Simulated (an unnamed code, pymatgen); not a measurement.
## From a powder pattern to the unit cell

Radiation: neutrons of λ = 1.594 Å. One phase. It contains Ru, Cl and Na.

Simulated with pymatgen: kinematic powder neutron diffraction, constant wavelength, bound coherent scattering lengths of natural elements, Lorentz factor 1/(sin² θ cos θ), nuclear scattering alone; no thermal factor. Listed are the 25 strongest lines between 10° and 85°, the first 20.

```
2θ (°)   d (Å)      I
12.990  7.0461   31.6
20.228  4.5386   32.5
27.196  3.3899   14.3
30.247  3.0548   64.5
38.085  2.4427   53.7
38.298  2.4297   34.4
38.841  2.3970  100.0
39.673  2.3487   40.7
41.122  2.2693   13.9
44.174  2.1196   15.1
55.689  1.7064   36.3
56.097  1.6950   53.4
56.729  1.6776   88.8
57.846  1.6479    7.8
61.313  1.5631   12.4
65.061  1.4821   34.8
68.317  1.4195   10.6
69.825  1.3926   40.2
69.966  1.3901   13.0
70.884  1.3744   64.4
```

**Task.** Index the lines, give the cell and say what the absences tell of the space group.

The lines index on tetragonal axes, where 1/d² = (h² + k²)/a² + l²/c². Least squares over the listed lines gives 1/a² = 0.043510 and 1/c² = 0.005036 Å⁻².

```
2θ (°)  1/d² obs  hkl  1/d² calc
12.990   0.02014  002    0.02014
20.228   0.04855  101    0.04855
27.196   0.08702  110    0.08702
30.247   0.10716  112    0.10716
38.085   0.16759  114    0.16759
38.298   0.16939  105    0.16940
38.841   0.17405  200    0.17404
39.673   0.18128  006    0.18128
41.122   0.19418  202    0.19418
44.174   0.22258  211    0.22259
55.689   0.34344  215    0.34344
56.097   0.34808  220    0.34808
56.729   0.35532  206    0.35532
57.846   0.36823  222    0.36822
61.313   0.40929  118    0.40929
65.061   0.45524  312    0.45524
68.317   0.49632  208    0.49631
69.825   0.51567  314    0.51567
69.966   0.51749  305    0.51748
70.884   0.52937  226    0.52936
```

Cell: a = 4.7941 Å, c = 14.0922 Å; volume 323.9 Å³.

All indices obey h+k+l=2n, so the lattice is body-centred (I). The space group sets no further condition on zones or rows. Absences alone leave I4, I-4, I4/m, I422, I4mm, I-4m2, I-42m and I4/mmm; intensities must choose among them.

The lines alone don't give the cell's content. In the model, 2 formula units of Na2RuCl4 fill the cell, 23.1 Å³ a site, density 2.96 g/cm³.

Structure used (Na₂RuCl₄, I4/mmm (no. 139)):

| site | atom | x | y | z |
| --- | --- | --- | --- | --- |
| 2a | Ru | 0 | 0 | 0 |
| 4e | Cl | 0 | 0 | 0.1710 |
| 4c | Cl | 0 | 1/2 | 0 |
| 4e | Na | 1/2 | 1/2 | 0.1374 |

A made-up structure: cell and coordinates come from a r2SCAN relaxation of a made-up starting structure.

Run times and hardware (Na2RuCl4), all on 4 threads of Intel Xeon 6975P-C (Granite Rapids), shared host:

| program | run | level | atoms | k-mesh | cutoff | wall time |
| --- | --- | --- | --- | --- | --- | --- |
| pymatgen | neutron powder pattern | – | – | – | – | 0.98 s |
| unnamed code | cell relaxation | r2SCAN | 7 | 8×8×8 | 500 eV | 26 s |

[Logs are printed without paths, hosts, clocks, repeated set-up lines and the standing remarks that a program may print on its own settings, such as how far it seeks lower states.]

[A formula made up here can match a known compound.]
